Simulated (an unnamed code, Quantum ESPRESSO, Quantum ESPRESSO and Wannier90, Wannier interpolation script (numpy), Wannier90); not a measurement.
# free-standing square Cr monolayer, spacing 2.432 A: anomalous Hall and Nernst conductivities from Wannier functions

How large a transverse current does the Berry curvature of free-standing square Cr monolayer, spacing 2.432 A drive, and how does it follow the filling?

Calculated with Quantum ESPRESSO and Wannier90; PBEsol, plane waves, spinors with spin–orbit coupling; Wannier interpolation.

This is a report of a sequence of runs, with most program output left out.

## 1. The starting structure

The cell holds 1 atom: 1 Cr. Its edges and angles: a = 2.432 Å, b = 2.432 Å, c = 14.000 Å, α = 90.0°, β = 90.0°, γ = 90.0°. model lattice. Vacuum lies along c.

 

## 2. The state with spin–orbit coupling

Without spin–orbit coupling the anomalous Hall conductivity of a collinear magnet vanishes, so the run uses two-component states. It also sets the energy scale for the windows of the Wannier step. With the coupling on, the direction of the moments lowers the symmetry and decides which components may be finite.

Starting order: parallel moments, majority spin along (0.00, 0.00, 1.00).

Input file scf.in:

```
&control
  calculation = 'scf', prefix = 'w', outdir = './tmp', pseudo_dir = './pseudo'
/
&system
  ibrav = 0, nat = 1, ntyp = 1
  ecutwfc = 80
  occupations = 'smearing', smearing = 'fd', degauss = 0.003675
  nbnd = 29
  noncolin = .true., lspinorb = .true.
  starting_magnetization(1) = 0.268, angle1(1) = 0.0000, angle2(1) = 0.0000
/
&electrons
  conv_thr = 1e-09, mixing_beta = 0.4, mixing_mode = 'plain', electron_maxstep = 100
/
CELL_PARAMETERS angstrom
 2.43200000 0.00000000 0.00000000
 0.00000000 2.43200000 0.00000000
 0.00000000 0.00000000 14.00000000
ATOMIC_SPECIES
 Cr 1.0 Cr.upf
ATOMIC_POSITIONS crystal
 Cr 0.00000000 0.00000000 0.50000000
K_POINTS automatic
 9 9 1 0 0 0
```

Command:

```
$ OMP_NUM_THREADS=1 mpirun -n 2 pw.x -nk 2 -in scf.in > scf.out
```

Elapsed: 66 s, on 2 MPI ranks of Arm Neoverse V2, shared host; 2.2 min of CPU time.

Numbers from this step:

```yaml
fermi_energy: -0.9991 eV
magnetization: 0, 0, 2.43 μB
absolute_magnetization: 2.43 μB
```

Spin moment in the sphere by atom:

| atom | x (μB) | y (μB) | z (μB) | size |
| --- | --- | --- | --- | --- |
| Cr1 | 0.00 | 0.00 | 1.92 | 1.92 |

The run ends ferromagnetic, in the typed pattern.

## 3. States along a path

A path that lies mostly off the mesh serves as the test of the interpolation.

Input file bands.in:

```
&control
  calculation = 'bands', prefix = 'w', outdir = './tmp', pseudo_dir = './pseudo', verbosity = 'low'
/
&system
  ibrav = 0, nat = 1, ntyp = 1
  ecutwfc = 80
  occupations = 'smearing', smearing = 'fd', degauss = 0.003675
  nbnd = 29
  noncolin = .true., lspinorb = .true.
  starting_magnetization(1) = 0.268, angle1(1) = 0.0000, angle2(1) = 0.0000
/
&electrons
  conv_thr = 1e-09, mixing_beta = 0.4, mixing_mode = 'plain', electron_maxstep = 100, diago_full_acc = .true.
/
CELL_PARAMETERS angstrom
 2.43200000 0.00000000 0.00000000
 0.00000000 2.43200000 0.00000000
 0.00000000 0.00000000 14.00000000
ATOMIC_SPECIES
 Cr 1.0 Cr.upf
ATOMIC_POSITIONS crystal
 Cr 0.00000000 0.00000000 0.50000000
K_POINTS crystal_b
4
 0.00000000 0.00000000 0.00000000 10
 0.00000000 0.50000000 0.00000000 10
 0.50000000 0.50000000 0.00000000 10
 0.00000000 0.00000000 0.00000000 10
```

Command:

```
$ OMP_NUM_THREADS=1 mpirun -n 2 pw.x -nk 2 -in bands.in > bands.out
```

Wall time 66 s (2 MPI ranks).

## 4. Non-self-consistent run

This interface needs every point of a uniform mesh, without symmetry, and many empty states for the outer window.

Input file nscf.in:

```
&control
  calculation = 'nscf', prefix = 'w', outdir = './tmp', pseudo_dir = './pseudo', verbosity = 'low'
/
&system
  ibrav = 0, nat = 1, ntyp = 1
  ecutwfc = 80
  occupations = 'smearing', smearing = 'fd', degauss = 0.003675
  nbnd = 89
  noncolin = .true., lspinorb = .true.
  starting_magnetization(1) = 0.268, angle1(1) = 0.0000, angle2(1) = 0.0000
  nosym = .true., noinv = .true.
/
&electrons
  conv_thr = 1e-09, mixing_beta = 0.4, mixing_mode = 'plain', electron_maxstep = 100, diago_full_acc = .true.
/
CELL_PARAMETERS angstrom
 2.43200000 0.00000000 0.00000000
 0.00000000 2.43200000 0.00000000
 0.00000000 0.00000000 14.00000000
ATOMIC_SPECIES
 Cr 1.0 Cr.upf
ATOMIC_POSITIONS crystal
 Cr 0.00000000 0.00000000 0.50000000
K_POINTS crystal
36
 0.0000000000 0.0000000000 0.0000000000 0.02777778
 0.0000000000 0.1666666667 0.0000000000 0.02777778
 0.0000000000 0.3333333333 0.0000000000 0.02777778
 ... (the rest of the uniform mesh)
```

Command:

```
$ OMP_NUM_THREADS=1 mpirun -n 2 pw.x -nk 2 -in nscf.in > nscf.out
```

Elapsed: 5.2 min, on 2 MPI ranks; 10 min of CPU time.

## 5. Overlaps, projections and spin matrices

Overlaps between neighbouring points give spreads and the position operator; the spin matrices serve the spin current.

Input file pw2wan.in:

```
&inputpp
  outdir = './tmp', prefix = 'w', seedname = 'w'
  write_mmn = .true., write_amn = .true., write_spn = .true., spn_formatted = .true.
/
```

Command:

```
$ OMP_NUM_THREADS=1 mpirun -n 2 pw2wannier90.x -in pw2wan.in > pw2wannier90.out
```

Wall time 46 s (2 MPI ranks).

## 6. Wannier90

The subspace is chosen for smoothness across the zone with the frozen states kept; with no localisation steps the functions are the projections of the trial orbitals on that subspace.

Input file w.win:

```
num_wann = 18
num_bands = 81
exclude_bands = 1-8
dis_win_max = 27.64
dis_froz_max = 2.0
dis_num_iter = 40
dis_conv_tol = 1e-7
dis_mix_ratio = 0.8
num_iter = 0
conv_tol = 1e-6
conv_window = 4
num_print_cycles = 50
guiding_centres = true
spinors = true
spn_formatted = true
write_u_matrices = true
begin projections
f=0.000000,0.000000,0.500000:s;p;d
end projections
begin unit_cell_cart
ang
 2.43200000 0.00000000 0.00000000
 0.00000000 2.43200000 0.00000000
 0.00000000 0.00000000 14.00000000
end unit_cell_cart
begin atoms_frac
Cr 0.00000000 0.00000000 0.50000000
end atoms_frac
mp_grid = 6 6 1
begin kpoints
 0.0000000000 0.0000000000 0.0000000000
 0.0000000000 0.1666666667 0.0000000000
 0.0000000000 0.3333333333 0.0000000000
 ... (the rest of the uniform mesh)
end kpoints
```

Command:

```
$ OMP_NUM_THREADS=1 mpirun -n 2 wannier90.x w > wannier90.out
```

Wannier90's subspace iteration was stopped at its cap, which is common practice; the check of the interpolation is the first test of the model.

Read from the output:

| Property | Result |
| --- | --- |
| gauge-invariant spread | 17.76 Å² |
| diagonal spread | 0.08989 Å² |
| off-diagonal spread | 10.62 Å² |
| total spread | 28.47 Å² |

## 7. Check of the interpolation

Before any sum the model is held against the path.

Input file w.win:

```
(the same file with)
geninterp = true
```

Command:

```
$ OMP_NUM_THREADS=1 postw90.x w > geninterp.out
```

Wannier model against the run's bands. The electronic bands at the labelled points (eV, zero at the Fermi level; # counts the bands kept):

| point | #3 | #4 | #5 | #6 | #7 | #8 | #9 | #10 |
| --- | --- | --- | --- | --- | --- | --- | --- | --- |
| Γ | -3.16 | -2.08 | -1.50 | -0.23 | 0.33 | 0.57 | 0.61 | 0.85 |
| halfway | -2.11 | -1.64 | -1.38 | -0.54 | 0.06 | 0.66 | 0.71 | 1.17 |
| X | -1.12 | -0.86 | -0.57 | -0.05 | 0.83 | 1.07 | 1.53 | 1.75 |
| halfway | -1.38 | -0.78 | -0.55 | -0.32 | -0.04 | 1.16 | 1.37 | 2.56 |
| M | -1.57 | -1.53 | -0.03 | 0.30 | 0.32 | 2.50 | 2.96 | 4.52 |
| halfway | -1.52 | -1.14 | -0.99 | -0.52 | 0.19 | 0.38 | 0.55 | 1.40 |
| Γ | -3.16 | -2.08 | -1.50 | -0.23 | 0.33 | 0.57 | 0.61 | 0.85 |

The same for DFT:

| point | #3 | #4 | #5 | #6 | #7 | #8 | #9 | #10 |
| --- | --- | --- | --- | --- | --- | --- | --- | --- |
| Γ | -3.16 | -2.08 | -1.50 | -0.23 | 0.33 | 0.57 | 0.61 | 0.85 |
| X | -1.12 | -0.86 | -0.57 | -0.05 | 0.83 | 1.07 | 1.53 | 1.75 |
| M | -1.57 | -1.53 | -0.03 | 0.30 | 0.32 | 2.50 | 2.96 | 4.50 |
| Γ | -3.16 | -2.08 | -1.50 | -0.23 | 0.33 | 0.57 | 0.61 | 0.85 |

Numbers from this step:

* miss along the path near the Fermi energy, r.m.s.: 0.0269 eV
* miss along the path near the Fermi energy, largest: 0.1553 eV

## 8. Hall conductivity by postw90

postw90 sums the same curvature point by point at zero temperature, here on a coarse mesh as a check of size and sign.

Input file w.win:

```
(the same file with)
berry = true
berry_task = ahc
berry_kmesh = 66 66 1
berry_curv_adpt_kmesh = 3
berry_curv_adpt_kmesh_thresh = 50
fermi_energy_min = -1.9991
fermi_energy_max = 0.0009
fermi_energy_step = 0.1
```

Command:

```
$ OMP_NUM_THREADS=1 mpirun -n 2 postw90.x w > ahc.out
```

T = 0 K, mesh [66, 66, 1]. The anomalous Hall conductivity, xy by shift of the Fermi energy, zero at the Fermi energy typed for the model:

| shift of the Fermi energy (eV) | anomalous Hall conductivity, xy (e²/h) |
| --- | --- |
| -1.000 | 0.298 |
| -0.900 | 0.387 |
| -0.800 | 0.236 |
| -0.700 | 0.693 |
| -0.600 | 0.717 |
| -0.500 | 0.036 |
| -0.400 | -0.266 |
| -0.300 | -1.31 |
| -0.200 | -0.317 |
| -0.100 | -0.163 |
| 0.000 | -0.178 |
| 0.100 | -0.451 |
| 0.200 | -0.414 |
| 0.300 | -1.26 |
| 0.400 | -0.233 |
| 0.500 | -0.329 |
| 0.600 | -1.12 |
| 0.700 | -0.254 |
| 0.800 | -0.098 |
| 0.900 | -0.139 |
| 1.000 | 0.051 |

The scan is centred on the Fermi energy typed for the model. At zero temperature and on this coarse mesh it is a rough check: at zero shift it gives -0.178 against -0.210 from the script's dense sum, whose Fermi energy is moved by -43 meV.

## 9. Berry-phase sums

Now the model is summed over the zone. Several meshes show the convergence; the finer ones use the symmetry of the state to skip equivalent points.

A script takes Wannier90's subspace and gauge as they are, with no iterations of its own, and reads the exact spin matrices. Pairs of states closer than 0.02 eV are damped in the spin and orbital sums (the key broadening serves the optics alone). Meshes are rounded to multiples of the Wannier mesh, and the results are averaged over the point group, which imposes its zeros and equalities. The key l_leaves_out drops the listed p shells from the orbital operator. The cell holds 14.0 Å along the normal, vacuum included. Logs give S/cm of that cell; tables and results give the sheet's conductance, and components with a current or field along the normal have no meaning. The axis is that of the majority spin, which the programs print as a positive magnetization.

Input file berry.in:

```
seed = w
model = wannier90
reduce_mesh = true
fermi_energy = -0.99907
temperature = 300
threads = 2
electrons = 6
moments = 0.000 0.000 1.919
meshes = 66 66 1  144 144 1  216 216 1
outer_window = -6.55 27.64
frozen_window = -6.55 2.0
l_leaves_out = 2  # p shells of the metals
broadening = 0.2
plane = -0.5 -0.5 -0.0  1 0 0  0 1 0
plane_points = 61
node_window = 0.2
node_mesh = 14
```

Command:

```
$ python berry.py berry.in
```

Elapsed: 6.5 s, on 2 threads; peak memory 0.16 GiB.

Counting electrons on the dense mesh moves the Fermi energy by -43 meV from the typed one; the mesh and smearing of the self-consistent run and the miss of the model all enter. All sums of the script use the moved value.

The model follows the run's bands within 1.5 eV of the Fermi energy to 27 meV r.m.s. and 155 meV at worst, inside the 50 and 400 meV that were set as limits.

On the meshes from coarse to fine the Hall conductance at 300 K reads -0.212, -0.218 and -0.210 e²/h. The last step changes it by about 4 %.

On the meshes from coarse to fine the spin Hall component z:xy at 300 K reads 0.010, 0.011 and 0.013 (hbar/e) e²/h. The value is small, and the last step changes it by about 0.002.

T = 300 K, mesh [216, 216, 1]. The anomalous Hall conductivity, xy by shift of the Fermi energy, zero at the neutral filling:

shift of the Fermi energy (eV), anomalous Hall conductivity, xy (e²/h) and a bar from the least value:
```
    -1.50       0.75 ##############################
    -1.40       0.34 ########################
    -1.35       0.23 ######################
    -1.25       0.10 ####################
    -1.20       0.08 ####################
    -1.10       0.12 ####################
    -1.00       0.28 #######################
    -0.95       0.32 #######################
    -0.85       0.30 #######################
    -0.75       0.40 #########################
    -0.70       0.71 #############################
    -0.60       0.62 ############################
    -0.55       0.52 ###########################
    -0.45       0.11 ####################
    -0.35      -0.34 #############
    -0.30      -0.67 ########
    -0.20      -1.11 ##
    -0.10      -0.29 ##############
    -0.05      -0.23 ###############
     0.00      -0.21 ###############
     0.05      -0.14 ################
     0.10      -0.37 #############
     0.20      -1.21 
     0.30      -0.65 #########
     0.35      -0.69 ########
     0.45      -0.24 ###############
     0.55      -0.25 ###############
     0.60      -0.33 #############
     0.70      -0.19 ################
     0.75       0.09 ####################
     0.85       0.07 ####################
     0.95      -0.04 ##################
     1.00      -0.03 ##################
     1.10       0.00 ###################
     1.20       0.03 ###################
     1.25      -0.01 ##################
     1.35      -0.08 #################
     1.40      -0.08 #################
     1.50      -0.11 #################
```

T = 300 K, mesh [216, 216, 1]. Spin Hall conductivity, z:xy against shift of the Fermi energy, zero at the neutral filling:

| shift of the Fermi energy (eV) | spin Hall conductivity, z:xy ((hbar/e) e²/h) |
| --- | --- |
| -1.50 | -0.371 |
| -1.40 | -0.181 |
| -1.35 | -0.126 |
| -1.25 | -0.08 |
| -1.20 | -0.07 |
| -1.10 | -0.065 |
| -1.00 | -0.123 |
| -0.95 | -0.151 |
| -0.85 | -0.159 |
| -0.75 | -0.21 |
| -0.70 | -0.304 |
| -0.60 | -0.242 |
| -0.55 | -0.222 |
| -0.45 | -0.197 |
| -0.35 | -0.198 |
| -0.30 | -0.336 |
| -0.20 | -0.525 |
| -0.10 | -0.148 |
| -0.05 | -0.066 |
| 0.00 | 0.013 |
| 0.05 | 0.142 |
| 0.10 | 0.315 |
| 0.20 | 0.48 |
| 0.30 | 0.031 |
| 0.35 | -0.109 |
| 0.45 | -0.016 |
| 0.55 | 0.133 |
| 0.60 | 0.269 |
| 0.70 | 0.357 |
| 0.75 | 0.209 |
| 0.85 | 0.084 |
| 0.95 | 0.021 |
| 1.00 | 0.009 |
| 1.10 | -0.012 |
| 1.20 | -0.024 |
| 1.25 | -0.017 |
| 1.35 | -0.017 |
| 1.40 | -0.018 |
| 1.50 | -0.028 |

Sign(Ω) log10(1 + |Ω|/Å²), Ω along z of the filled states over k along [1.0, 0.0, 0.0] and k along [0.0, 1.0, 0.0].

Ten even steps from '0' (-0.27) to '9' (0.53), each cell a mean:
```
333333333237545545732333333333
333333333477455554774333333333
333332333465579975564333233333
333322534444568865444435223333
333344443333344443333344443333
333344433212333333212333443333
333444333322333333223333444333
157544312222333333222213445751
576544333322233332223333445675
444554333332222222233333455444
555995333333210012333333599555
555995333333210012333333599555
444554333332222222233333455444
576544333322233332223333445675
157544312222333333222213445751
333444333322333333223333444333
333344333212333333212334443333
333344443333344443333344443333
333322534444568865444435223333
333332333465579975564333233333
333333333477455554774333333333
333333333237545545732333333333
```
Columns: k along [1.0, 0.0, 0.0] from -0.5 to 0.5; rows upwards: k along [0.0, 1.0, 0.0] from -0.5 to 0.5.

## 10. Size in conductance quanta

The log gives -58.0 S/cm for a cell 14.00 Å high. A sheet's conductance is that value times the height: -58.0 S/cm × 14.00×10⁻⁸ cm = -0.813×10⁻⁵ S. One quantum is e²/h = 3.874×10⁻⁵ S, so the sheet carries -0.210 e²/h, whatever the vacuum.

## 11. What came out

```
state                                                     : ferromagnetic
anomalous Hall conductivity at 300 K, σ_xy                : -0.21 e²/h
anomalous Nernst conductivity at 300 K                    : -0.22 nA/K, in doubt
spin Hall conductivity z:xy (spin:current,field) at 300 K : 0.013 (hbar/e) e²/h
Wannier functions                                         : 18, miss along the path 27 meV r.m.s. near the Fermi energy
```

In words: At 300 K the intrinsic Hall conductivity of the sheet is -0.21 e²/h. The spin Hall conductivity z:xy is 0.013 (hbar/e) e²/h. In doubt: the Nernst value (not converged in the mesh). A shift of the Fermi energy by ±0.1 eV moves the largest component between -0.367 and -0.142 e²/h, so doping, disorder or another functional can change it much. The curvature on the map reaches about 25 Å². In the results only the spin Hall component with the spin along the moments is given; where spin–orbit splittings are small, it also hangs on the damping of close pairs (0.02 eV here). Only the intrinsic part is computed; wherever there are carriers, scattering adds side-jump and skew parts of either sign. The typed magnetic state was kept; it was not shown to be the lowest, and a real sample may order otherwise. The atoms were not relaxed.

[Logs and program files are shortened in this print: banners, set-up blocks, solver, clock and traceback lines can be left out without a mark of their own.]

[Logs are printed without paths, hosts, clocks, repeated set-up lines and the standing remarks that a program may print on its own settings, such as how far it seeks lower states.]

[Hosts, paths, dates, database ids (printed as entryN), source tags and the programs' standing remarks are cut or masked in the printed files.]

[Where a cell is said to come from a database of computed structures, the database is the Materials Project.]

[Lattice constants of own cells that a recipe calls measured were typed without a cited source.]

[This study's Quantum ESPRESSO runs used version 7.5.]
